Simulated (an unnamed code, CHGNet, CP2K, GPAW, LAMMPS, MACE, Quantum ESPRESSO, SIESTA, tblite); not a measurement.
## Finding the fault: CP2K, glassy 63SiO2-9CaO-11ZnO-11SrO-6Sc2O3 (mol %) (98 atoms)

Program: CP2K 2026.2, a calculation on a cell of 22 Si, 3 Ca, 4 Zn, 4 Sr, 4 Sc and 61 O, 13.7 Å³ an atom.

input.inp

```
&GLOBAL
  PROJECT cell
  RUN_TYPE ENERGY_FORCE
  PRINT_LEVEL LOW
&END GLOBAL
&FORCE_EVAL
  METHOD QS
  STRESS_TENSOR ANALYTICAL
  &DFT
    BASIS_SET_FILE_NAME BASIS_MOLOPT
    POTENTIAL_FILE_NAME GTH_POTENTIALS
    &MGRID
      CUTOFF 800
      REL_CUTOFF 50
      NGRIDS 5
    &END MGRID
    &QS
      EPS_DEFAULT 1.0E-12
    &END QS
    &SCF
      SCF_GUESS ATOMIC
      EPS_SCF 1.0E-06
      MAX_SCF 60
      ADDED_MOS 14
      &DIAGONALIZATION
        ALGORITHM STANDARD
      &END DIAGONALIZATION
      &SMEAR ON
        METHOD FERMI_DIRAC
        ELECTRONIC_TEMPERATURE [K] 580
      &END SMEAR
      &MIXING
        METHOD BROYDEN_MIXING
        ALPHA 0.3
        NBROYDEN 8
      &END MIXING
      &PRINT
        &RESTART OFF
        &END RESTART
      &END PRINT
    &END SCF
    &XC
      &XC_FUNCTIONAL B3-LYP
      &END XC_FUNCTIONAL
    &END XC
    &PRINT
      &MULLIKEN ON
      &END MULLIKEN
      &LOWDIN ON
      &END LOWDIN
      &MO ON
        EIGENVALUES T
        OCCUPATION_NUMBERS T
        MO_INDEX_RANGE 297 320
        &EACH
          QS_SCF 0
        &END EACH
        ADD_LAST NUMERIC
      &END MO
    &END PRINT
  &END DFT
  &SUBSYS
    &CELL
      A 11.02476 0.00000 0.00000
      B 0.00000 11.02476 0.00000
      C 0.00000 0.00000 11.02476
    &END CELL
    &COORD
      Si 8.02459 3.31448 8.82289
      Si 6.65951 0.25181 0.48024
      Si 4.34651 2.50130 5.18869
      Si 2.41597 2.03627 1.50499
      Si 2.94857 8.43769 9.25518
      Si 0.02613 4.61937 2.96676
      Si 1.37765 10.82499 6.10254
      Si 3.57213 8.86468 6.11632
      Si 6.13583 0.93622 8.56922
      Si 1.13919 2.65134 5.08164
[... 84 atom lines left out ...]
      O 10.86733 8.20738 1.03721
      O 5.02718 5.16510 8.47925
      O 4.08589 6.43118 1.71744
      O 8.40991 9.20942 6.03584
    &END COORD
    &KIND Si
      BASIS_SET DZVP-MOLOPT-SR-GTH-q4
      POTENTIAL GTH-PBE-q4
    &END KIND
    &KIND Ca
      BASIS_SET DZVP-MOLOPT-SR-GTH-q10
      POTENTIAL GTH-PBE-q10
    &END KIND
    &KIND Zn
      BASIS_SET DZVP-MOLOPT-SR-GTH-q12
      POTENTIAL GTH-PBE-q12
    &END KIND
    &KIND Sr
      BASIS_SET DZVP-MOLOPT-SR-GTH-q10
      POTENTIAL GTH-PBE-q10
    &END KIND
    &KIND Sc
      BASIS_SET DZVP-MOLOPT-SR-GTH-q11
      POTENTIAL GTH-PBE-q11
    &END KIND
    &KIND O
      BASIS_SET DZVP-MOLOPT-SR-GTH-q6
      POTENTIAL GTH-PBE-q6
    &END KIND
  &END SUBSYS
  &PRINT
    &FORCES ON
    &END FORCES
    &STRESS_TENSOR ON
    &END STRESS_TENSOR
  &END PRINT
&END FORCE_EVAL
```

Started as:

```
OMP_NUM_THREADS=1 mpirun -np 4 cp2k.psmp -i input.inp > output.txt
```

What it wrote:

```text
*   ___                                                                       *
 *  /   \                                                                      *
 * [ABORT]                                                                     *
 *  \___/                  invalid value for enumeration:B3-LYP                *
 *    |                                                                        *
 *  O/|                                                                        *
 * /| |                                                                        *
```

Wall time 0.69 s (4 MPI ranks of Arm Neoverse V2, shared host); peak memory 0.57 GiB.

Banners, paths, timers and routine set-up lines are dropped from the logs unmarked, and long logs keep their key lines alone; longer cuts are marked.

Q: Find the fault and mend it.

An unknown functional: functional b3-lyp. The sound run has functional pbe.

The program stopped at the start.

[Also dropped from logs without a mark: logging warnings of Python, and SIESTA's first energy breakdown and zero terms.]

[Logs are printed without paths, hosts, clocks, repeated set-up lines and the standing remarks that a program may print on its own settings, such as how far it seeks lower states.]

[Hosts, paths, dates, database ids (printed as entryN), source tags and the programs' standing remarks are cut or masked in the printed files.]

[This study's Quantum ESPRESSO runs used version 7.5.]
